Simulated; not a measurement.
# Moving the knobs of a GW run on GeSO (1T monolayer (Janus))

A base run on GeSO (1T monolayer (Janus)), then changed inputs.

Calculated with an electronic-structure code; G0W0 on LDA, plane waves, PAW; PAW set soft_1.

## 1. The structure

The cell holds 3 atoms: 1 Ge, 1 O and 1 S. Cell: a = 3.124 Å, b = 3.124 Å, c = 27.900 Å, α = 90.0°, β = 90.0°, γ = 120.0°. Vacuum lies along c.

The structure was relaxed with LDA. The runs that relaxed it are not among those shown. The Coulomb interaction is cut off across the vacuum.

## 2. The base run: 6×6×1 mesh, 212 empty bands, screening to 54 eV, PAW set soft_1 files

Now the one-shot GW correction: screening in the RPA, then the self-energy of the levels asked for. This step takes PAW set soft_1 files.

input.yaml

```yaml
crystal:
  lattice:
    - [3.1242280959, 0.0, 0.0]
    - [-1.5621140479, 2.7056608982, 0.0]
    - [0.0, 0.0, 27.9]
  atoms:
    - { symbol: Ge, position: [0.0, 0.0, 0.5092491062] }
    - { symbol: O, position: [0.3333333333, 0.6666666667, 0.5417298871] }
    - { symbol: S, position: [0.6666666667, 0.3333333333, 0.4582701129] }
  periodic: [true, true, false]
kpoints:
  mp_grid: { grid: [6, 6, 1] }
hamiltonian:
  xc: lda
  pseudopotentials: { kind: paw, paw: { folder: soft_1 }, xc_functional: pbe }
scf:
  occupations: { method: fixed }
gw:
  n_empty_bands: 212
  ecut_chi: 54.0
  qp_bands: [v2, c2]
  qp_kpoints: band_edges
  screening: { model: contour_deformation }
```

On the command line:

```sh
$ dft run input.yaml --threads 4 --pin off --max-ram 17510MiB --backend cpu --events-out ev --progress --plain --runs-dir out
```

Numbers of over 12 decimals in the logs are rounded to 6 here.

The log of the run:

```text
Engine: dft, aarch64-unknown-linux-gnu
Pseudopotentials: kind: paw
Pseudopotential: Ge, paw, valence charge 14, recommended cutoff 420 eV (normal), soft_1/Ge.paw
Pseudopotential: O, paw, valence charge 6, recommended cutoff 420 eV (normal), soft_1/O.paw
Pseudopotential: S, paw, valence charge 6, recommended cutoff 420 eV (normal), soft_1/S.paw
Functional definition: SPW92
  exchange = slater_x
  correlation = pw_c
Crystal: 3 atoms, lattice volume = 235.842 Å³
Basis set: ecut = 420 eV, 4569 PW (Γ)
Bands: 17, of which v1, the nominal top of the filled ones, is band 13 counted from 1 (12 counted from 0)
Symmetry: 6 space group operations
Space group: P3m1 (ITA 156), of the structure as read, at distance tolerance 6.2e-5 Å
k-points: 7 of 36 (time reversal used)
Non-local potential: Ge, projectors of the file, l = 0: 2, l = 1: 2, l = 2: 3, l = 3: 1
Non-local potential: O, projectors of the file, l = 0: 2, l = 1: 2, l = 2: 1
Non-local potential: S, projectors of the file, l = 0: 2, l = 1: 2, l = 2: 1
PAW form: soft (Blöchl's): semilocal exchange-correlation on the pseudo side does not see the compensation charge
PAW frozen core: Ge, regenerated for the run's functional, and the local potential with it (the file was generated under x = pbe(κ = 0.804, μ = 0.219515), c = pbe(β = 0.066725))
PAW frozen core: O, regenerated for the run's functional, and the local potential with it (the file was generated under x = pbe(κ = 0.804, μ = 0.219515), c = pbe(β = 0.066725))
PAW frozen core: S, regenerated for the run's functional, and the local potential with it (the file was generated under x = pbe(κ = 0.804, μ = 0.219515), c = pbe(β = 0.066725))
PAW one-centre angular grid: Ge, 590 points (default); XC on 64 Gauss nodes
PAW one-centre angular grid: O, 110 points (default); XC on 64 Gauss nodes
PAW one-centre angular grid: S, 110 points (default); XC on 64 Gauss nodes
Initial density: superposition of atomic densities (neutral atoms: chi_scale 0, normalization atom)
Initial wavefunctions: pseudopotential atomic-orbital guess
Functional: x = slater, c = lda
SCF iter   1: F=—  HF=-5641.154693 eV  |F-HF|=—  |Δ(HF+E_count)|=         —  Δρ=4.61e-2  dr2=5.14e0  ethr=3.10e-3  ⟨swp⟩=8.0  Hψ=749  notcnv=0  defer=13
preconditioner: auto → none  [insulator: Δε(μ)=1.008 eV  Ē_g=19.214 eV  n_scr=16 (ndim 8)  ℏωp=12.3 eV  f_vac=0.783  ε∞_Penn≈1.4]
SCF iter   2: F=—  HF=-5641.392551 eV  |F-HF|=—  |Δ(HF+E_count)|=   2.38e-1  Δρ=5.40e-2  dr2=1.25e1  ethr=3.10e-3  ⟨swp⟩=6.1  Hψ=460  notcnv=0  defer=14  recentre
SCF iter   3: F=—  HF=-5640.245758 eV  |F-HF|=—  |Δ(HF+E_count)|=    1.15e0  Δρ=2.26e-2  dr2=2.88e0  ethr=3.10e-3  ⟨swp⟩=6.3  Hψ=417  notcnv=0  defer=13
[...]
E_smearing   = -0.000000  (= −TS)
  E_closure    = -0.000000  (closes the sum)
  Σ components = -5639.820503   (vs F -5639.820503, Δ=0.00e0)
--- Band table (eV; the first three rows and the last of 7) ---
  k-point 0: bands = [... 9 lower, -9.7935, -8.5481, -6.0712, -6.0712, -5.6180, -1.0381 (-1.0385°), -0.7074, 0.0095]
  k-point 1: bands = [... 9 lower, -10.1641, -8.3856, -8.1340, -6.4659, -4.5145, -1.6118 (-1.6118°), -0.3688, 0.5802]
  k-point 2: bands = [... 9 lower, -10.8220, -9.8896, -8.1123, -7.0512, -4.5910, -1.6205, 0.0154, 1.5342]
  k-point 6: bands = [... 9 lower, -11.8518, -11.4266, -8.4780, -7.8250, -3.7688, -0.6089, 0.6932, 1.5660]
  ° read free of the cell's end (the report's vacuum.weakly_bound_levels)
--- G₀W₀: contour deformation, 7 samples at zero and on the imaginary axis and 3 off it, 36 q-points, 212 empty bands' worth ---
  eigenvalues of the whole cell's RPA ε∞ on this k-mesh (on a slab, of 1 + 4πα/V) = 1.1326, 4.0815, 4.0815; static W/v taken at q = 0 is 0.473549
  gw.qp_kpoints: band_edges: 5 of 7 stored k-points solved, in 1 pass; an edge of the gap read off the rows below is read off those points alone
    valence top: of the k-points left out ik 4 came nearest to being solved in a further pass, in band 13 (counted from 1, as in the quasiparticle table): it holds the edge there only if its correction is more favourable than any solved in that band by at least 1.462 eV; those differ by 0.102 eV
    conduction bottom: of the k-points left out ik 5 came nearest to being solved in a further pass, in band 14 (counted from 1, as in the quasiparticle table): it holds the edge there only if its correction is more favourable than any solved in that band by at least 1.419 eV; those differ by 0.265 eV
  `?` marks the rows in doubt; gw_qp.tsv's column doubts and the gw_qp event give each row's grounds
    ik  band        ε_KS         Σx   Σc(E_QP)       V_xc       Z   E_QP_lin       E_QP  E_QP is
     0    12     -6.0712   -19.1742     2.0132   -17.0565  0.6057    -6.1797    -6.1757  root
     0    13     -6.0712   -19.1742     2.0132   -17.0565  0.6057    -6.1797    -6.1757  root
     0    14     -5.6180   -11.0501    -3.0385   -15.4011  0.6272    -4.7410    -4.3055  root ?
     0    15     -1.0381    -7.5551    -3.1983   -11.9120  0.6550    -0.2499     0.1204  root ?
     1    12     -8.1340   -21.2905     3.4189   -17.7157  0.5814    -8.2999    -8.2899  root ?
     1    13     -6.4659   -19.4454     2.1859   -17.1505  0.6025    -6.5793    -6.5749  root
     1    14     -4.5145   -12.4633    -3.2595   -17.1672  0.6152    -3.4521    -3.0701  root ?
     1    15     -1.6118    -8.9235    -3.9319   -14.2202  0.6306    -0.6209    -0.2472  root ?
     2    12     -8.1123   -22.3996     4.0643   -18.1115  0.5827    -8.3612    -8.3362  root ?
     2    13     -7.0512   -19.9475     2.4980   -17.3191  0.5974    -7.1881    -7.1815  root ?
     2    14     -4.5910   -12.2301    -3.2718   -16.9945  0.6126    -3.4791    -3.0984  root ?
[...]
6    12     -8.4780   -23.2534     4.6045   -18.4227  0.5782    -8.7298    -8.7042  root ?
     6    13     -7.8250   -20.2470     2.9103   -17.1304  0.5934    -8.0525    -8.0313  root ?
     6    14     -3.7688   -12.9227    -3.5691   -18.0696  0.6010    -2.5256    -2.1910  root ?
     6    15     -0.6089    -9.0080    -4.0338   -14.4090  0.6431     0.4222     0.7583  root ?
[key lines of the parts left out:]
SCF converged after 10 iterations
Free energy (F): -5639.820503 eV
Fermi energy:    -6.071167 eV
```

Elapsed: 43 s, on 4 threads of Arm Neoverse V1, shared host; peak memory 1.5 GiB.

This step gave:

```yaml
bands_summed: 225
plane_waves_in_the_screening_matrix: 195
q_points_in_the_mesh: 36
g0w0_gap_on_the_mesh: 1.870 eV
k_of_the_valence_top: 0, 0, 0
k_of_the_conduction_bottom: 0, 0, 0
starting_gap_on_the_mesh: 0.4532 eV
z_at_the_valence_top: 0.6057
z_at_the_conduction_bottom: 0.6272
least_direct_g0w0_gap_on_the_computed_points: 1.870 eV
```

The gap on the mesh goes from 0.45 eV to 1.87 eV, a correction of +1.42 eV. The program marks an edge row as in doubt. Between the two edge states, bare exchange in place of the xc potential would open the gap by 6.47 eV, and correlation takes back 5.05 eV.

## 3. Variant: frequency model

Edit input.yaml of step 2 so:

```diff
@@ -22,2 +22,2 @@
   qp_kpoints: band_edges
-  screening: { model: contour_deformation }
+  screening: { model: godby_needs }
```

The log of the run:

```text
[...]
Crystal: 3 atoms, lattice volume = 235.842 Å³
Basis set: ecut = 420 eV, 4569 PW (Γ)
Bands: 17, of which v1, the nominal top of the filled ones, is band 13 counted from 1 (12 counted from 0)
[... 1 set-up line left out ...]
[...]
k-points: 7 of 36 (time reversal used)
[...]
SCF iter   1: F=—  HF=-5641.154693 eV  |F-HF|=—  |Δ(HF+E_count)|=         —  Δρ=4.61e-2  dr2=5.14e0  ethr=3.10e-3  ⟨swp⟩=8.0  Hψ=749  notcnv=0  defer=13
[...]
SCF iter  10: F=-5639.820503 eV  HF=-5639.820503 eV  |F-HF|=1.35e-8  |Δ(HF+E_count)|=   5.65e-8  Δρ=2.44e-6  dr2=1.41e-8  ethr=3.85e-10  ⟨swp⟩=18.1  Hψ=937  notcnv=0
SCF 1 converged in 10 iterations: F = -5639.820503 eV  dr2 = 1.41e-8
[...]
NSCF: frozen V_eff on 7 k-points
G₀W₀ screening: q 1/7
[... further progress lines ...]
SCF converged after 10 iterations
Free energy (F): -5639.820503 eV
[...]
Internal energy: -5639.820503 eV  (E = F + TS)
E sigma→0 (E₀):  -5639.820503 eV
Fermi energy:    -6.071167 eV
[...]
--- Band table (eV; the first three rows and the last of 7) ---
  k-point 0: bands = [... 9 lower, -9.7935, -8.5481, -6.0712, -6.0712, -5.6180, -1.0381 (-1.0385°), -0.7074, 0.0095]
  k-point 1: bands = [... 9 lower, -10.1641, -8.3856, -8.1340, -6.4659, -4.5145, -1.6118 (-1.6118°), -0.3688, 0.5802]
  k-point 2: bands = [... 9 lower, -10.8220, -9.8896, -8.1123, -7.0512, -4.5910, -1.6205, 0.0154, 1.5342]
  k-point 6: bands = [... 9 lower, -11.8518, -11.4266, -8.4780, -7.8250, -3.7688, -0.6089, 0.6932, 1.5660]
  ° read free of the cell's end (the report's vacuum.weakly_bound_levels)
--- G₀W₀: ω_p = 36.5371 eV, 36 q-points, 212 empty bands' worth ---
[...]
GN-PPA: 256480/1639089 pairs with Re ω̃² < 0 across q-mesh
[...]
0    12     -6.0712   -19.1742     1.9748   -17.0565  0.7790    -6.2142    -6.2140  root
     0    13     -6.0712   -19.1742     1.9748   -17.0565  0.7790    -6.2142    -6.2140  root
     0    14     -5.6180   -11.0501    -3.2707   -15.4011  0.8031    -4.5283    -4.5377  root
     0    15     -1.0381    -7.5551    -3.3979   -11.9120  0.8275    -0.0700    -0.0792  root
     1    12     -8.1340   -21.2905     3.3212   -17.7157  0.7652    -8.3882    -8.3876  root
     1    13     -6.4659   -19.4454     2.1411   -17.1505  0.7764    -6.6199    -6.6196  root
     1    14     -4.5145   -12.4633    -3.3618   -17.1672  0.7911    -3.1569    -3.1724  root
     1    15     -1.6118    -8.9235    -4.0739   -14.2202  0.7995    -0.3745    -0.3891  root
[...]
6    12     -8.4780   -23.2534     4.4713   -18.4227  0.7523    -8.8388    -8.8374  root
     6    13     -7.8250   -20.2470     2.8118   -17.1304  0.7685    -8.1307    -8.1299  root
     6    14     -3.7688   -12.9227    -3.5455   -18.0696  0.7793    -2.1435    -2.1675  root
     6    15     -0.6089    -9.0080    -4.1712   -14.4090  0.7915     0.6358     0.6208  root
```

Run time: 38 s. Hardware: 4 threads; peak memory 1.5 GiB; 2.4 min of CPU time.

The G0W0 gap on the mesh is 1.676 eV.

Against the base:

```csv
setting,base,variant
frequency model,contour deformation,plasmon pole
```

```csv
quantity,variant,base
starting gap on the mesh,0.453,0.453
G0W0 gap on the mesh,1.676,1.870
least direct G0W0 gap on the computed points,1.676,1.870
Z at the valence top,0.779,0.606
Z at the conduction bottom,0.803,0.627
```

## 4. Outcome

```yaml
base: 1.87 eV, 43 s
frequency_model: 1.68 eV, 38 s
```

Frequency model: the gap moves by −0.19 eV. All runs here use a coarse mesh and modest cutoffs; they test settings and are not final values. The mesh in the plane is coarse for a sheet; gap and any exciton binding can still move on denser ones. The many-body steps are scalar-relativistic: spin-orbit coupling is not in them. The program marks a band-edge row as in doubt, so the gap is less sure than its digits.

[Paths, hosts, dates, memory and timing lines, banners, echoed tables and standing remarks are left out of the program output.]

[Logs are printed without paths, hosts, clocks, repeated set-up lines and the standing remarks that a program may print on its own settings, such as how far it seeks lower states.]

[Runs of the session that timed out or met a known fault of the program may be left out.]

[Cells called generated may have been cut or substituted from an entry of the Crystallography Open Database or the Materials Project.]

[Hosts, paths, dates, database ids (printed as entryN), source tags and the programs' standing remarks are cut or masked in the printed files.]
